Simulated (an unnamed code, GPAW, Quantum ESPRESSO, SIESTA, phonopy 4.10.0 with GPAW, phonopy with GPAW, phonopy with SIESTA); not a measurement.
**PbO2 (P-3m1): zone-centre modes from displaced atoms**

Is this structure of PbO2 (P-3m1) stable at the zone centre, and do the programs agree?

Method: DFT LDA, scalar-relativistic, plane waves, GPAW PAW setups (first level), in GPAW 26.7.0.

**1. The starting structure**

The cell holds 3 atoms: 1 Pb and 2 O. Its edges and angles: a = 3.470 Å, b = 3.470 Å, c = 20.000 Å, α = 90.0°, β = 90.0°, γ = 120.0°. Vacuum lies along c.

**2. A first look**

A cheap run with smearing and empty bands tells whether the crystal has a gap, which sets the smearing width and the k meshes later on.

This step: DFT LDA, scalar-relativistic, plane waves, PAW; PAW set soft_1 (unnamed code).

File input.yaml:

```yaml
crystal:
  lattice:
    - [3.47, 0.0, 0.0]
    - [-1.735, 3.00511, 0.0]
    - [0.0, 0.0, 20.0]
  atoms:
    - { symbol: Pb, position: [0.0, 0.0, 0.5] }
    - { symbol: O, position: [0.333333, 0.666667, 0.55635] }
    - { symbol: O, position: [0.666667, 0.333333, 0.44365] }
kpoints:
  mp_grid: { grid: [6, 6, 1] }
hamiltonian:
  xc: lda
  pseudopotentials: { kind: paw, paw: { folder: soft_1 }, xc_functional: pbe }
scf:
  occupations: { method: gaussian, width: 0.1 }
output:
  forces: true
  stress: true
  eigenvalues: true
```

On the command line:

```bash
$ dft run input.yaml --threads 2 --pin off --max-ram 5120MiB --backend cpu --events-out ev --progress --plain --runs-dir out
```

Numbers of over 12 decimals in the logs are rounded to 6 here.

Output:

```text
Warning: the atoms were moved onto the symmetric positions of the space group found under crystal.symmetry.tolerance 1.0e-5 (fractional; no operation is sought that the atoms, as they stand in a round, miss by more than twice it, and no atom is moved by as much as it), and the run uses the moved positions. Before a round's move an operation carried an atom to 3.47e-6 Å from where it should land, the largest such dist [...]
Engine: dft, aarch64-unknown-linux-gnu
Pseudopotentials: kind: paw
Pseudopotential: Pb, paw, valence charge 14, recommended cutoff 420 eV (normal), soft_1/Pb.paw
Pseudopotential: O, paw, valence charge 6, recommended cutoff 420 eV (normal), soft_1/O.paw
Functional definition: SPW92
  exchange = slater_x
  correlation = pw_c
Crystal: 3 atoms, lattice volume = 208.555 Å³
Basis set: ecut = 420 eV, 4069 PW (Γ)
Bands: 17, of which v1, the nominal top of the filled ones, is band 13 counted from 1 (12 counted from 0)
[...]
E_core_change = 0.116219  (= ΣΔE_core)
  E_smearing   = -0.000000  (= −TS)
  E_closure    = 0.000000  (closes the sum)
  Σ components = -12711.322343   (vs F -12711.322343, Δ=0.00e0)
--- Forces (eV/Å), atoms counted from 1 ---
  atom   1  Pb     0.00000000    -0.00000000     0.00000000
  atom   2  O     -0.00000000     0.00000000    -1.33506892
  atom   3  O      0.00000000    -0.00000000     1.33506892
  max |Σ_I F_I| component: 4.44e-16 eV/Å
--- Stress (GPa, compression-positive) ---
       -3.644668       0.000000      -0.000000
        0.000000      -3.644668       0.000000
       -0.000000       0.000000      -2.313972
  P = ⅓ Tr σ = -3.2011 GPa (-32.011 kbar)
--- Band table (eV; the first three rows and the last of 7) ---
  k-point 0: bands = [... 9 lower, -6.2824, -5.6770, -5.6075, -5.6075, -4.2027, -0.5172, 2.9081, 3.1471]
  k-point 1: bands = [... 9 lower, -6.6129, -6.0699, -5.5647, -5.5171, -3.5337, 0.3010, 2.7156, 3.5963]
  k-point 2: bands = [... 9 lower, -7.2163, -6.3005, -5.5028, -5.3663, -2.7942, 0.9206, 2.6862, 4.6534]
  k-point 6: bands = [... 9 lower, -8.0008, -7.3586, -5.3779, -5.3779, -2.1833, 2.9770, 2.9770, 3.1618]
[key lines of the parts left out:]
SCF converged after 7 iterations
Free energy (F): -12711.322343 eV
Fermi energy:    -4.728457 eV
```

Elapsed: 1.8 s, on 2 threads of Arm Neoverse N1, shared host; peak memory 0.34 GiB; 3.2 s of CPU time.

Worked out from the results:

* gap on the k-mesh: 1.075 eV
* area per atom: 3.476 Å²

A gap of 1.1 eV opens on this mesh, so the crystal is taken as an insulator.

**3. The level's own cell, Quantum ESPRESSO LDA**

A level has its own equilibrium cell, which is sought here; levels that aren't relaxed below take the first one's cell. Plane waves with GBRV ultrasoft potentials: the basis doesn't move with the atoms and converges with the cutoff.

This step: DFT LDA, plane waves, GBRV ultrasoft pseudopotentials (Quantum ESPRESSO 7.5).

File relax.py:

```python
import os
import numpy as np
from ase.io import read, write
from ase.calculators.espresso import Espresso, EspressoProfile
from ase.constraints import FixSymmetry
from ase.optimize import BFGS
from ase.filters import FrechetCellFilter

def calculator(label):
    return Espresso(profile=EspressoProfile(command='mpirun -n 2 pw.x -nk 2', pseudo_dir=os.path.abspath('pseudo')), directory=label,
                    pseudopotentials={'Pb': 'Pb.upf', 'O': 'O.upf'}, kpts=(9, 9, 1),
                    input_data=dict(ecutwfc=61.0, ecutrho=366.0, occupations='smearing', smearing='gaussian', degauss=0.002, conv_thr=1e-10,
                                    mixing_beta=0.7, electron_maxstep=200, tprnfor=True, tstress=True))

atoms = read('POSCAR')
atoms.set_constraint(FixSymmetry(atoms, symprec=1e-3))
atoms.calc = calculator('relax')
opt = BFGS(FrechetCellFilter(atoms, mask=[1, 1, 0, 0, 0, 1]), trajectory='relax.traj')
if not opt.run(fmax=0.002, steps=80):
    raise RuntimeError('relaxation not converged')
print('cell', atoms.cell.cellpar().round(4), 'volume per atom', round(atoms.get_volume() / len(atoms), 4))
```

File POSCAR:

```
Pb O 
 1.0000000000000000
     3.4700000000000002    0.0000000000000000    0.0000000000000000
    -1.7350000000000001    3.0051100000000002    0.0000000000000000
     0.0000000000000000    0.0000000000000000   20.0000000000000000
 Pb  O  
   1   2
Direct
  0.0000000000000000  0.0000000000000000  0.5000000000000000
  0.3333330000000000  0.6666670000000000  0.5563500000000000
  0.6666670000000001  0.3333330000000000  0.4436500000000000
```

On the command line:

```bash
$ python relax.py
```

Output:

```text

```

The run was cut off at its time limit.

The time allotted to this level ran out, so this level gives no phonons.

**4. The level's own cell, GPAW LDA**

A level has its own equilibrium cell, which is sought here; levels that aren't relaxed below take the first one's cell. Plane waves don't move with the atoms and converge with the cutoff; the PAW setups add fixed atomic parts.

This step: DFT LDA, scalar-relativistic, plane waves, GPAW PAW setups (GPAW 26.7.0).

File relax.py:

```python
import os
import numpy as np
from ase.io import read, write
from gpaw import GPAW, PW, FermiDirac
from ase.constraints import FixSymmetry
from ase.optimize import BFGS
from ase.filters import FrechetCellFilter

def calculator(label):
    return GPAW(mode=PW(850), xc='LDA', kpts={'size': (9, 9, 1), 'gamma': True}, occupations=FermiDirac(0.01),
                convergence={'forces': 1e-4, 'density': 1e-7}, maxiter=200, txt=label + '.txt')

atoms = read('POSCAR')
atoms.set_constraint(FixSymmetry(atoms, symprec=1e-3))
atoms.calc = calculator('relax')
opt = BFGS(FrechetCellFilter(atoms, mask=[1, 1, 0, 0, 0, 1]), trajectory='relax.traj')
if not opt.run(fmax=0.002, steps=80):
    raise RuntimeError('relaxation not converged')
print('cell', atoms.cell.cellpar().round(4), 'volume per atom', round(atoms.get_volume() / len(atoms), 4))
```

POSCAR is that of step 3.

On the command line:

```bash
$ mpirun -n 2 gpaw python relax.py
```

Output:

```text
[clock times left out]
Step          Energy          fmax
BFGS:    0      -18.271582        1.700181
BFGS:    1      -18.400425        1.426865
BFGS:    2      -18.612520        0.564812
BFGS:    3      -18.640712        0.131710
BFGS:    4      -18.641916        0.023960
BFGS:    5      -18.641932        0.018831
BFGS:    6      -18.641959        0.020837
BFGS:    7      -18.641996        0.015061
BFGS:    8      -18.642007        0.005335
BFGS:    9      -18.642010        0.001316
cell [  3.3315   3.3315  20.      90.      90.     120.    ] volume per atom 64.0794
cell [  3.3315   3.3315  20.      90.      90.     120.    ] volume per atom 64.0794
```

Relaxation path:

```
step  energy less that of the first step (eV)  largest force (eV/Å)  volume (Å³)
   1                                   0.0000                1.4214       208.55
   2                                  -0.1288                1.1815       205.20
   3                                  -0.3409                0.5170       188.89
   4                                  -0.3691                0.0747       193.49
   5                                  -0.3703                0.0133       192.70
   6                                  -0.3704                0.0188       192.60
   7                                  -0.3704                0.0208       192.46
   8                                  -0.3704                0.0151       192.29
   9                                  -0.3704                0.0053       192.22
  10                                  -0.3704                0.0006       192.24
```

```
cell as run  before  after  change
      a (Å)   3.470  3.331  -4.0 %
      b (Å)   3.470  3.331  -4.0 %
```

The atoms that moved most (Å, along periodic axes as changes of fractional coordinates times the final cell, across vacuum about the mean position):

```
atom     dx     dy      dz  length
  O2  0.000  0.000  -0.094   0.094
  O3  0.000  0.000   0.094   0.094
```

The relaxed structure:

```xyz
3
Lattice="3.3315 0.0000 0.0000 -1.6657 2.8852 0.0000 0.0000 0.0000 20.0000" Properties=species:S:1:pos:R:3
Pb    0.0000    0.0000   10.0000
O     0.0000    1.9234   11.0328
O     1.6657    0.9617    8.9672
```

Numbers from this step:

* area per atom: 3.204 Å²

The cutoff is raised for this step, since the stress converges more slowly than the forces and a low one would shrink the cell.

**5. Displaced cells, GPAW LDA (own cell)**

At the zone centre all cells move alike, so single atoms of the unit cell are moved, by 0.02 Å along the few directions that symmetry leaves unlike. In this tall cell the chosen directions point almost along c, so the in-plane shifts are only some thousandths of an Å and the in-plane and shear modes carry more noise.

File forces.py:

```python
import os
import numpy as np
from ase.io import read, write
from gpaw import GPAW, PW, FermiDirac
from glob import glob
from ase.parallel import parprint, world

def calculator(label):
    return GPAW(mode=PW(650), xc='LDA', kpts={'size': (9, 9, 1), 'gamma': True}, occupations=FermiDirac(0.01),
                convergence={'forces': 1e-4, 'density': 1e-7}, maxiter=200, txt=label + '.txt')

forces = []
for name in sorted(glob('POSCAR-*')):
    atoms = read(name, format='vasp')
    atoms.calc = calculator(name.replace('POSCAR', 'disp'))
    forces.append(atoms.get_forces())
    parprint(name, 'energy', round(atoms.get_potential_energy(), 6), 'eV  largest force', round(float(abs(forces[-1]).max()), 5), 'eV/A', flush=True)
if world.rank == 0:
    np.save('forces.npy', np.array(forces))
```

File POSCAR:

```
Pb O 
 1.0000000000000000
     3.3314986960308133    0.0000000000000000    0.0000000000000000
    -1.6657493730154067    2.8851624890036591    0.0000000000000000
     0.0000000000000000    0.0000000000000000   20.0000000000000000
 Pb  O  
   1   2
Direct
  0.0000000000000000  0.0000000000000000  0.5000000000000000
  0.3333333333333333  0.6666666666666665  0.5516402000000000
  0.6666666666666666  0.3333333333333333  0.4483598000000000
```

File displace.py:

```python
import phonopy
from phonopy.interface.calculator import read_crystal_structure, write_supercells_with_displacements

cell, info = read_crystal_structure('POSCAR', interface_mode='vasp')
ph = phonopy.Phonopy(cell, supercell_matrix=[1, 1, 1], primitive_matrix='P')
ph.generate_displacements(distance=0.02)
write_supercells_with_displacements('vasp', ph.supercell, ph.supercells_with_displacements)
ph.save('phonopy_disp.yaml')
print(len(ph.supercells_with_displacements), 'displaced supercells of', len(ph.supercell), 'atoms')
```

On the command line:

```bash
$ python displace.py
$ mpirun -n 2 gpaw python forces.py
```

Output:

```text
POSCAR-001 energy -18.567486 eV  largest force 0.38943 eV/A
POSCAR-002 energy -18.569011 eV  largest force 0.22101 eV/A
POSCAR-003 energy -18.569581 eV  largest force 0.19604 eV/A
```

Worked out from the results:

```
net force left over, by displaced cell : 2.10e-4, 5.90e-4, 0.00392 eV/Å
```

The largest force components lie between 0.20 and 0.39 eV/Å. The forces are taken at 650 eV, well under the cutoff of the relaxation, so they carry a larger basis error.

**6. Force constants by phonopy, GPAW LDA (own cell)**

Forces over shifts give the constants, symmetry fills in the rest, and the drift of the forces is removed so that the acoustic modes vanish at Γ.

File phonons.py:

```python
import numpy as np
import phonopy

ph = phonopy.load('phonopy_disp.yaml', produce_fc=False, is_nac=False)
f = np.load('forces.npy')
ph.forces = f - f.mean(axis=1, keepdims=True)
ph.produce_force_constants()
ph.symmetrize_force_constants()
ph.run_qpoints([[0, 0, 0]])
print('THz', np.round(ph.qpoints.frequencies[0], 3))
ph.set_irreps([0, 0, 0], degeneracy_tolerance=0.05)
ph.show_irreps()
```

On the command line:

```bash
$ python phonons.py
```

Output:

```text
THz [-0.    -0.     0.    10.235 10.235 11.173 11.173 13.057 13.2  ]

-------------------------------
  Irreducible representations
-------------------------------
q-point: [0. 0. 0.]
Point group: -3m
Point group at q-point: -3m

Original rotation matrices:

     1         2         3         4         5         6
 --------  --------  --------  --------  --------  --------
  1  0  0  -1  0  0   0 -1  0   0  1  0  -1  1  0   1 -1  0
  0  1  0   0 -1  0   1 -1  0  -1  1  0  -1  0  0   1  0  0
  0  0  1   0  0 -1   0  0  1   0  0 -1   0  0  1   0  0 -1

     7         8         9        10        11        12
 --------  --------  --------  --------  --------  --------
  0  1  0   0 -1  0   1 -1  0  -1  1  0  -1  0  0   1  0  0
  1  0  0  -1  0  0   0 -1  0   0  1  0  -1  1  0   1 -1  0
  0  0 -1   0  0  1   0  0 -1   0  0  1   0  0 -1   0  0  1

Transformation matrix:

 1.000  0.000  0.000
 0.000  1.000  0.000
 0.000  0.000  1.000

Rotation matrices after transformation matrix:

     E         i        C3        S6        C3        S6
 --------  --------  --------  --------  --------  --------
  1  0  0  -1  0  0   0 -1  0   0  1  0  -1  1  0   1 -1  0
  0  1  0   0 -1  0   1 -1  0  -1  1  0  -1  0  0   1  0  0
  0  0  1   0  0 -1   0  0  1   0  0 -1   0  0  1   0  0 -1

    C2'       sgd       C2'       sgd       C2'       sgd
 --------  --------  --------  --------  --------  --------
  0  1  0   0 -1  0   1 -1  0  -1  1  0  -1  0  0   1  0  0
  1  0  0  -1  0  0   0 -1  0   0  1  0  -1  1  0   1 -1  0
  0  0 -1   0  0  1   0  0 -1   0  0  1   0  0 -1   0  0  1

Character table:

  1 (  -0.000): Not found. Try adjusting tolerance value in IRREPS.
    ( 3,   0.0) ( 3, 180.0) ( 0,   0.0) ( 0,   0.0) ( 0,   0.0) ( 0,   0.0)
    ( 1, 180.0) ( 1,   0.0) ( 1, 180.0) ( 1,   0.0) ( 1, 180.0) ( 1,   0.0)

  4 (  10.235): Eu
    ( 2,   0.0) ( 2, 180.0) ( 1, 180.0) ( 1,   0.0) ( 1, 180.0) ( 1,   0.0)
    ( 0,   0.0) ( 0,   0.0) ( 0,   0.0) ( 0,   0.0) ( 0,   0.0) ( 0,   0.0)

  6 (  11.173): Eg
    ( 2,   0.0) ( 2,   0.0) ( 1, 180.0) ( 1, 180.0) ( 1, 180.0) ( 1, 180.0)
    ( 0,   0.0) ( 0,   0.0) ( 0,   0.0) ( 0,   0.0) ( 0,   0.0) ( 0,   0.0)

  8 (  13.057): A1g
    ( 1,   0.0) ( 1,   0.0) ( 1,   0.0) ( 1,   0.0) ( 1,   0.0) ( 1,   0.0)
    ( 1,   0.0) ( 1,   0.0) ( 1,   0.0) ( 1,   0.0) ( 1,   0.0) ( 1,   0.0)

  9 (  13.200): A2u
    ( 1,   0.0) ( 1, 180.0) ( 1,   0.0) ( 1, 180.0) ( 1,   0.0) ( 1, 180.0)
    ( 1, 180.0) ( 1,   0.0) ( 1, 180.0) ( 1,   0.0) ( 1, 180.0) ( 1,   0.0)
```

Worked out from the results:

- highest optical zone-centre mode (no LO-TO term): 440.3 cm⁻¹
- lowest optical zone-centre mode: 341.4 cm⁻¹

No LO-TO term; unit eigenvectors of the mass-weighted matrix. The modes at Γ (shares of kinetic energy by element, %):

```
mode  frequency (cm⁻¹)  Pb %  O %
   1               0.0    87   13
   2               0.0    87   13
   3               0.0    87   13
   4             341.4    13   87
   5             341.4    13   87
   6             372.7     0  100
   7             372.7     0  100
   8             435.5     0  100
   9             440.3    13   87
```

Displacements in mode 5 (341.4 cm⁻¹), the largest set to 1:
```
Pb1 -0.15  0.00  0.00
O2   1.00  0.00  0.00
O3   1.00  0.00  0.00
```

Displacements in mode 8 (435.5 cm⁻¹), the largest set to 1:
```
Pb1  0.00  0.00  0.00
O2   0.00  0.00  1.00
O3   0.00  0.00 -1.00
```

The lowest optical mode at Γ lies at 341 cm⁻¹.

**7. Relaxing the cell, SIESTA LDA TZP**

A level has its own equilibrium cell, which is sought here; levels that aren't relaxed below take the first one's cell. Strictly confined atomic orbitals (TZP) keep the basis small; forces then carry an error of the basis and a ripple from the real-space grid.

This step: DFT LDA, numerical atomic orbitals (TZP), PseudoDojo norm-conserving pseudopotentials converted to PSML (SIESTA 5.4.2).

File relax.py:

```python
import os
import numpy as np
from ase.io import read, write
from ase.units import Rydberg
from ase.calculators.siesta import Siesta
from ase.calculators.siesta.parameters import Species
from ase.constraints import FixSymmetry
from ase.optimize import BFGS
from ase.filters import FrechetCellFilter

def calculator(label):
    return Siesta(label='siesta', directory=label, command='mpirun -n 2 siesta < PREFIX.fdf > PREFIX.out', xc='PW92', basis_set='TZP',
                  energy_shift=0.005 * Rydberg, mesh_cutoff=800 * Rydberg, spin='non-polarized', pseudo_path=os.path.abspath('pseudo'), symlink_pseudos=True,
                  species=[Species(symbol=e, basis_set='TZP', pseudopotential=e + '.psml') for e in ['Pb', 'O']],
                  fdf_arguments={'kgrid.MonkhorstPack': ['9 0 0 0.0', '0 9 0 0.0', '0 0 1 0.0'], 'SCF.DM.Tolerance': 1e-6, 'MaxSCFIterations': 200, 'SCF.MustConverge': True,
                                 'ElectronicTemperature': '0.01 eV', 'SCF.Mixer.Weight': 0.2, 'SCF.Mixer.History': 8, 'Diag.ParallelOverK': True,
                                 'Grid.CellSampling': ['0.5 0.5 0.0', '0.5 0.0 0.5', '0.0 0.5 0.5']})

atoms = read('POSCAR')
atoms.set_constraint(FixSymmetry(atoms, symprec=1e-3))
atoms.calc = calculator('relax')
opt = BFGS(FrechetCellFilter(atoms, mask=[1, 1, 0, 0, 0, 1]), trajectory='relax.traj')
if not opt.run(fmax=0.002, steps=80):
    raise RuntimeError('relaxation not converged')
print('cell', atoms.cell.cellpar().round(4), 'volume per atom', round(atoms.get_volume() / len(atoms), 4))
```

POSCAR is that of step 5.

On the command line:

```bash
$ python relax.py
```

Output:

```text
[clock times left out]
Step          Energy          fmax
BFGS:    0    -2806.802087        0.523755
BFGS:    1    -2806.813364        0.376777
BFGS:    2    -2806.825762        0.020637
BFGS:    3    -2806.825788        0.004120
BFGS:    4    -2806.825789        0.004204
BFGS:    5    -2806.825792        0.003350
BFGS:    6    -2806.825793        0.001575
cell [  3.363   3.363  20.     90.     90.    120.   ] volume per atom 65.2979
```

Step by step:

```
step  energy less that of the first step (eV)  largest force (eV/Å)  volume (Å³)
   1                                   0.0000                0.4308       192.24
   2                                  -0.0113                0.3089       193.20
   3                                  -0.0237                0.0093       195.68
   4                                  -0.0237                0.0039       195.80
   5                                  -0.0237                0.0042       195.82
   6                                  -0.0237                0.0034       195.88
   7                                  -0.0237                0.0016       195.89
```

```
cell as run  before  after  change
      a (Å)   3.331  3.363  +0.9 %
      b (Å)   3.331  3.363  +0.9 %
```

The atoms that moved most (Å, along periodic axes as changes of fractional coordinates times the final cell, across vacuum about the mean position):

```
atom     dx     dy      dz  length
  O2  0.000  0.000   0.022   0.022
  O3  0.000  0.000  -0.022   0.022
```

Final coordinates:

```xyz
3
Lattice="3.3630 0.0000 0.0000 -1.6815 2.9125 0.0000 0.0000 0.0000 20.0000" Properties=species:S:1:pos:R:3
Pb    0.0000    0.0000   10.0000
O     0.0000    1.9416   11.0547
O     1.6815    0.9708    8.9453
```

Numbers from this step:

* area per atom: 3.265 Å²

The free energy falls by 7.9 meV an atom, and the optimiser's largest gradient, the cell's included, ends at 0.002 eV/Å.

[end of part 1 of 2]

[Host names and launcher messages were left out of these logs when they were recorded.]

[Logs are printed without paths, hosts, clocks, repeated set-up lines and the standing remarks that a program may print on its own settings, such as how far it seeks lower states.]

[Hosts, paths, dates, database ids (printed as entryN), source tags and the programs' standing remarks are cut or masked in the printed files.]
